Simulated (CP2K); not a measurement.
**Core excitations of methyloxirane**

Wanted: line positions and strengths at the C K edge of methyloxirane.

Method: linear-response TDDFT with core-valence separation, all-electron GAPW, in CP2K 2026.2.

Most raw output is cut from this account.

## 1. The structure

Bond lengths: C1–C2 1.487 Å, C2–C3 1.505 Å, C2–O4 1.432 Å, C3–O4 1.436 Å, C1–H5 1.095 Å, C1–H6 1.094 Å, C1–H7 1.094 Å, C2–H8 1.081 Å, C3–H9 1.083 Å, C3–H10 1.083 Å. Angles: C1–C2–C3 121.3°, C1–C2–O4 114.5°, C1–C2–H8 113.7°, C3–C2–O4 58.5°, C3–C2–H8 119.3°, O4–C2–H8 118.2°, C2–C1–H5 112.1°, C2–C1–H6 110.2°, C2–C1–H7 110.1°, H5–C1–H6 108.1°, H5–C1–H7 108.1°, H6–C1–H7 108.2°, C2–C3–O4 58.2°, C2–C3–H9 119.1°.

## 2. Relaxing the start structure

The start structure is a rough guess, built from the bonding pattern.

run.inp reads:

```
&GLOBAL
  PROJECT mol
  RUN_TYPE GEO_OPT
  PRINT_LEVEL LOW
  PREFERRED_DIAG_LIBRARY SCALAPACK
&END GLOBAL
&MOTION
  &GEO_OPT
    OPTIMIZER BFGS
    MAX_ITER 60
    MAX_FORCE 6.0E-4
    MAX_DR 6.0E-3
    RMS_DR 3.0E-3
  &END GEO_OPT
&END MOTION
&FORCE_EVAL
  &DFT
    BASIS_SET_FILE_NAME BASIS_MOLOPT_UZH
    POTENTIAL_FILE_NAME POTENTIAL_UZH
    CHARGE 0
    &MGRID
      CUTOFF 320
      REL_CUTOFF 40
    &END MGRID
    &SCF
      EPS_SCF 1.0E-6
      MAX_SCF 60
    &END SCF
    &XC
      &XC_FUNCTIONAL PBE
      &END XC_FUNCTIONAL
    &END XC
  &END DFT
  &SUBSYS
    &CELL
      ABC 11 11 11
      PERIODIC XYZ
    &END CELL
    &TOPOLOGY
      &CENTER_COORDINATES
      &END CENTER_COORDINATES
    &END TOPOLOGY
    &COORD
      C    -1.181000   -0.064300    0.371400
      C     0.045800    0.475600   -0.271600
      C     1.330300   -0.307800   -0.286600
      O     1.111900    0.770100    0.637200
      H    -0.947700   -0.741600    1.199600
      H    -1.792900    0.754100    0.762900
      H    -1.777500   -0.615800   -0.361700
      H    -0.155200    1.179100   -1.067700
      H     1.337800   -1.314100    0.112500
      H     2.028400   -0.135200   -1.095900
    &END COORD
    &KIND C
      BASIS_SET TZV2P-MOLOPT-PBE-GTH-q4
      POTENTIAL GTH-PBE-q4
    &END KIND
    &KIND O
      BASIS_SET TZV2P-MOLOPT-PBE-GTH-q6
      POTENTIAL GTH-PBE-q6
    &END KIND
    &KIND H
      BASIS_SET TZV2P-MOLOPT-PBE-GTH-q1
      POTENTIAL GTH-PBE-q1
    &END KIND
  &END SUBSYS
&END FORCE_EVAL
```

The run is started by

```sh
OMP_NUM_THREADS=2 cp2k.psmp -i run.inp -o run.out
```

It took 92 s on 2 threads of Arm Neoverse V2, shared host; peak memory 0.74 GiB; 2.5 min of CPU time.

The optimisation converged. Bond lengths (Å): C1–C2 1.503, C2–C3 1.473, C2–O4 1.455, C3–O4 1.451, C–H 1.094 to 1.100.

## 3. C K edge, PBEh(45%), aug-cc-pVDZ

One atom of each bonding pattern is excited: C1 (bonded to C and 3 H), C2 (bonded to 2 C, O and H) and C3 (bonded to C, O and 2 H).

run.inp reads:

```
&GLOBAL
  PROJECT mol
  RUN_TYPE ENERGY
  PRINT_LEVEL LOW
  PREFERRED_DIAG_LIBRARY SCALAPACK
&END GLOBAL
&FORCE_EVAL
  &DFT
    BASIS_SET_FILE_NAME EMSL_BASIS_SETS
    POTENTIAL_FILE_NAME POTENTIAL
    AUTO_BASIS RI_XAS MEDIUM
    CHARGE 0
    &MGRID
      CUTOFF 300
      REL_CUTOFF 50
      NGRIDS 5
    &END MGRID
    &QS
      METHOD GAPW
    &END QS
    &POISSON
      PERIODIC NONE
      PSOLVER WAVELET
    &END POISSON
    &SCF
      SCF_GUESS ATOMIC
      EPS_SCF 1.0E-07
      MAX_SCF 60
    &END SCF
    &XC
      &XC_FUNCTIONAL
        &HYB_GGA_XC_PBEH
          _BETA 0.45
        &END HYB_GGA_XC_PBEH
      &END XC_FUNCTIONAL
      &HF
        FRACTION 0.45
        &MEMORY
          MAX_MEMORY 4800
        &END MEMORY
      &END HF
    &END XC
    &XAS_TDP
      &DONOR_STATES
        DEFINE_EXCITED BY_INDEX
        ATOM_LIST 1 2 3
        STATE_TYPES 1s 1s 1s
        N_SEARCH 4
        LOCALIZE
      &END DONOR_STATES
      TAMM_DANCOFF T
      N_EXCITED 30
      GRID C 150 200
      &KERNEL
        RI_REGION 3
        &XC_FUNCTIONAL
          &HYB_GGA_XC_PBEH
            _BETA 0.45
          &END HYB_GGA_XC_PBEH
        &END XC_FUNCTIONAL
        &EXACT_EXCHANGE
          FRACTION 0.45
        &END EXACT_EXCHANGE
      &END KERNEL
    &END XAS_TDP
    &LOCALIZE
    &END LOCALIZE
  &END DFT
  &SUBSYS
    &CELL
      ABC 12 12 12
      PERIODIC NONE
    &END CELL
    &TOPOLOGY
      &CENTER_COORDINATES
      &END CENTER_COORDINATES
    &END TOPOLOGY
    &COORD
      C    -1.200883   -0.067522    0.372709
      C     0.051417    0.455129   -0.274275
      C     1.305536   -0.316831   -0.309470
      O     1.149433    0.785814    0.620898
      H    -0.950400   -0.762325    1.185079
      H    -1.792144    0.757497    0.794519
      H    -1.829835   -0.594568   -0.359625
      H    -0.094153    1.198007   -1.067319
      H     1.331852   -1.310260    0.149152
      H     2.029176   -0.144941   -1.111669
    &END COORD
    &KIND C
      BASIS_SET aug-cc-pVDZ
      POTENTIAL ALL
    &END KIND
    &KIND O
      BASIS_SET aug-cc-pVDZ
      POTENTIAL ALL
    &END KIND
    &KIND H
      BASIS_SET aug-cc-pVDZ
      POTENTIAL ALL
    &END KIND
  &END SUBSYS
&END FORCE_EVAL
```

Wall time 46 s (2 threads); peak memory 1.4 GiB; 79 s of CPU time.

146 basis functions. The leading line of an atom is its first one with 35 % of the strongest within 2.5 eV of its lowest line over the strength cut. The first lines with a strength over 0.0015, states within 0.01 eV together:

```tsv
atom	energy (eV)	states	strength, one atom
C1 (bonded to C and 3 H)	283.80	1	0.0072
	284.51	1	0.0175
	284.53	1	0.0200
	284.97	1	0.0030
	285.43	1	0.0058
	285.56	1	0.0017
	285.72	1	0.0034
C2 (bonded to 2 C, O and H)	285.07	1	0.0552
	285.55	1	0.0124
	286.14	1	0.0110
	286.57	1	0.0029
	287.33	1	0.0035
	287.56	1	0.0030
	288.04	1	0.0121
C3 (bonded to C, O and 2 H)	284.62	1	0.0431
	285.30	1	0.0073
	285.76	1	0.0195
	286.36	1	0.0185
	286.97	1	0.0060
	287.24	1	0.0017
	287.31	1	0.0021
```

On this uncorrected scale the thresholds (GW2X ionisation energy less its shift, from the run below) lie at C1 285.9, C2 287.5 and C3 287.3 eV; lines above them are discretised continuum.

Broadened with Gaussians of full width 0.5 eV, alike atoms added (oscillator strength per eV; rows of zeros left out):

```tsv
E (eV)	sum	C1	C2	C3
283.50	0.005	0.005	0.000	0.000
283.75	0.013	0.013	0.000	0.000
284.00	0.013	0.012	0.000	0.001
284.25	0.050	0.033	0.000	0.017
284.50	0.142	0.071	0.003	0.068
284.75	0.145	0.043	0.034	0.068
285.00	0.134	0.013	0.099	0.022
285.25	0.109	0.012	0.081	0.016
285.50	0.079	0.018	0.036	0.026
285.75	0.070	0.013	0.019	0.039
286.00	0.054	0.006	0.019	0.029
286.25	0.063	0.007	0.021	0.035
286.50	0.055	0.014	0.012	0.030
286.75	0.048	0.029	0.005	0.014
287.00	0.063	0.044	0.004	0.015
287.25	0.066	0.043	0.009	0.013
287.50	0.052	0.027	0.012	0.014
287.75	0.055	0.020	0.014	0.021
288.00	0.082	0.026	0.029	0.027
288.25	0.078	0.021	0.030	0.027
288.50	0.052	0.009	0.018	0.025
288.75	0.043	0.009	0.011	0.023
289.00	0.045	0.013	0.020	0.012
289.25	0.045	0.009	0.026	0.010
289.50	0.034	0.007	0.016	0.012
289.75	0.021	0.005	0.008	0.008
290.00	0.021	0.009	0.007	0.005
290.25	0.038	0.018	0.010	0.011
290.50	0.044	0.015	0.016	0.013
290.75	0.042	0.007	0.023	0.012
291.00	0.038	0.002	0.021	0.015
291.25	0.023	0.001	0.015	0.006
291.50	0.030	0.003	0.025	0.002
291.75	0.041	0.009	0.027	0.006
292.00	0.047	0.016	0.016	0.015
```

## 4. GW2X correction, C K edge

Changed: GW2X switched on. The orbitals of the earlier run with this functional and basis are copied in, so most of the SCF is skipped.

run.inp: that of step 3 with these lines changed.

```diff
@@ -25,3 +25,3 @@
     &SCF
-      SCF_GUESS ATOMIC
+      SCF_GUESS RESTART
       EPS_SCF 1.0E-07
@@ -64,2 +64,4 @@
       &END KERNEL
+      &GW2X
+      &END GW2X
     &END XAS_TDP
```

Run time: 20 s. Hardware: 2 threads; peak memory 1.4 GiB.

The closing ENERGY line (-191.923 Ha) differs from the SCF total energy (-192.927 Ha); it is printed after the GW2X step and isn't used here.

Against PBEh(45%) in aug-cc-pVDZ, the leading lines move by +6.49 eV (C1, to 290.29), +6.14 eV (C2, to 291.21) and +6.33 eV (C3, to 290.95).

```tsv
atom	GW2X shift (eV)	core ionisation energy (eV)	leading line (eV)	term value (eV)
C1	6.48	292.35	290.29	2.06
C2	6.14	293.63	291.21	2.42
C3	6.33	293.58	290.95	2.63
```

## 5. Another functional, C K edge

Changed: functional from PBEh(45%) to PBEh(60%).

run.inp: that of step 3 with these lines changed.

```diff
@@ -32,3 +32,3 @@
         &HYB_GGA_XC_PBEH
-          _BETA 0.45
+          _BETA 0.60
         &END HYB_GGA_XC_PBEH
@@ -36,3 +36,3 @@
       &HF
-        FRACTION 0.45
+        FRACTION 0.6
         &MEMORY
@@ -57,3 +57,3 @@
           &HYB_GGA_XC_PBEH
-            _BETA 0.45
+            _BETA 0.60
           &END HYB_GGA_XC_PBEH
@@ -61,3 +61,3 @@
         &EXACT_EXCHANGE
-          FRACTION 0.45
+          FRACTION 0.6
         &END EXACT_EXCHANGE
```

Elapsed: 44 s, on 2 threads; peak memory 1.4 GiB; 76 s of CPU time.

Against PBEh(45%) in aug-cc-pVDZ, the leading lines move by +3.90 eV (C2, to 288.97) and +4.01 eV (C3, to 288.63); the strength of C2's goes from 0.0552 to 0.0667. For C1 the rule picks another line of the list in the two runs, so no shift is given. The next line of C2 over the strength cut lies 1.29 eV higher, against 0.48.

## 6. Another basis, C K edge

Changed: basis from aug-cc-pVDZ to pc-1.

run.inp: that of step 3 with these lines changed.

```diff
@@ -90,3 +90,3 @@
     &KIND C
-      BASIS_SET aug-cc-pVDZ
+      BASIS_SET pc-1
       POTENTIAL ALL
@@ -94,3 +94,3 @@
     &KIND O
-      BASIS_SET aug-cc-pVDZ
+      BASIS_SET pc-1
       POTENTIAL ALL
@@ -98,3 +98,3 @@
     &KIND H
-      BASIS_SET aug-cc-pVDZ
+      BASIS_SET pc-1
       POTENTIAL ALL
```

It took 28 s on 2 threads; peak memory 1.1 GiB; 45 s of CPU time.

Against PBEh(45%) in aug-cc-pVDZ, the leading lines move by +0.51 eV (C1, to 284.31), -0.27 eV (C2, to 284.80) and -0.14 eV (C3, to 284.48); the strength of C1's goes from 0.0072 to 0.0147. The next line of C1 over the strength cut lies 0.50 eV higher, against 0.71.

```tsv
atom	energy (eV)	states	strength, one atom
C1 (bonded to C and 3 H)	284.31	1	0.0147
	284.81	1	0.0351
	284.88	1	0.0368
	286.13	1	0.0023
C2 (bonded to 2 C, O and H)	284.80	1	0.0612
	285.89	1	0.0260
	286.70	1	0.0193
	287.40	1	0.0037
C3 (bonded to C, O and 2 H)	284.48	1	0.0534
	285.77	1	0.0158
	286.10	1	0.0381
	286.85	1	0.0173
```

## 7. Scalar relativity, C K edge

Changed: relativity from none to ZORA.

run.inp: that of step 3 with these lines changed.

```diff
@@ -29,2 +29,7 @@
     &END SCF
+    &RELATIVISTIC
+      METHOD ZORA
+      ZORA_TYPE MP
+      TRANSFORMATION ATOM
+    &END RELATIVISTIC
     &XC
```

The job ended after 47 s (2 threads; peak memory 1.4 GiB; 80 s of CPU time).

Against PBEh(45%) in aug-cc-pVDZ, the leading lines move by +0.30 eV (C1, to 284.10), +0.29 eV (C2, to 285.36) and +0.31 eV (C3, to 284.93).

## 8. A changed run, C K edge

In this try the input is made faulty on purpose, to show what that does.

run.inp: that of step 3 with these lines changed.

```diff
@@ -90,3 +90,3 @@
     &KIND C
-      BASIS_SET aug-cc-pVDZ
+      BASIS_SET 3-21G*
       POTENTIAL ALL
@@ -94,3 +94,3 @@
     &KIND O
-      BASIS_SET aug-cc-pVDZ
+      BASIS_SET 3-21G*
       POTENTIAL ALL
@@ -98,3 +98,3 @@
     &KIND H
-      BASIS_SET aug-cc-pVDZ
+      BASIS_SET 3-21G*
       POTENTIAL ALL
```

The job ended after 21 s (2 threads; peak memory 1 GiB).

The input has a fault: the basis is far too small. Against PBEh(45%) in aug-cc-pVDZ, the leading lines move by +0.42 eV (C1, to 284.22), -1.14 eV (C2, to 283.93) and -1.03 eV (C3, to 283.59); the strength of C1's goes from 0.0072 to 0.0321, so the two may not be the same state. The next line of C1 over the strength cut lies 0.15 eV higher, against 0.71.

```tsv
atom	energy (eV)	states	strength, one atom
C1 (bonded to C and 3 H)	284.22	1	0.0321
	284.37	1	0.0353
	284.48	1	0.0267
	285.83	1	0.0135
C2 (bonded to 2 C, O and H)	283.93	1	0.0565
	285.76	1	0.0390
	286.31	1	0.0184
	287.69	1	0.0135
C3 (bonded to C, O and 2 H)	283.59	1	0.0523
	285.59	1	0.0350
	285.96	1	0.0477
	288.44	1	0.0017
```

## 9. The C K edge level by level

```tsv
level	exact exchange (%)	C1 (eV)	C2 (eV)	C3 (eV)
PBEh(45%)	45	283.80	285.07	284.62
PBEh(60%)	60	289.11*	288.97	288.63
PBEh(45%) + GW2X	45	290.29	291.21	290.95
```

Leading lines; a star marks one with a weaker line over the strength cut below it.

## 10. Results

```json
{"C 1s ionisation energy, PBEh(45%) + GW2X": "C1 292.35, C2 293.63 and C3 293.58 eV", "C K edge, leading lines, PBEh(45%) + GW2X": "C1 290.29 eV, C2 291.21 eV and C3 290.95 eV"}
```

ZORA raises the C K line by 0.30 eV in this basis. At PBEh(45%) + GW2X the leading lines run from C1 (bonded to C and 3 H) to C2 (bonded to 2 C, O and H) over 0.92 eV. Lines are vertical, at one geometry, with no vibrational structure. GW2X ionisation energies and lines can be off by 1 to 2 eV either way, and a good line position may hide errors that cancel. These values hold no scalar relativity, about 0.1 eV for C 1s. Rydberg lines, and the discretised continuum above threshold, depend on the basis and the box.

[Logs are printed without paths, hosts, clocks, repeated set-up lines and the standing remarks that a program may print on its own settings, such as how far it seeks lower states.]

[Hosts, paths, dates, database ids (printed as entryN), source tags and the programs' standing remarks are cut or masked in the printed files.]
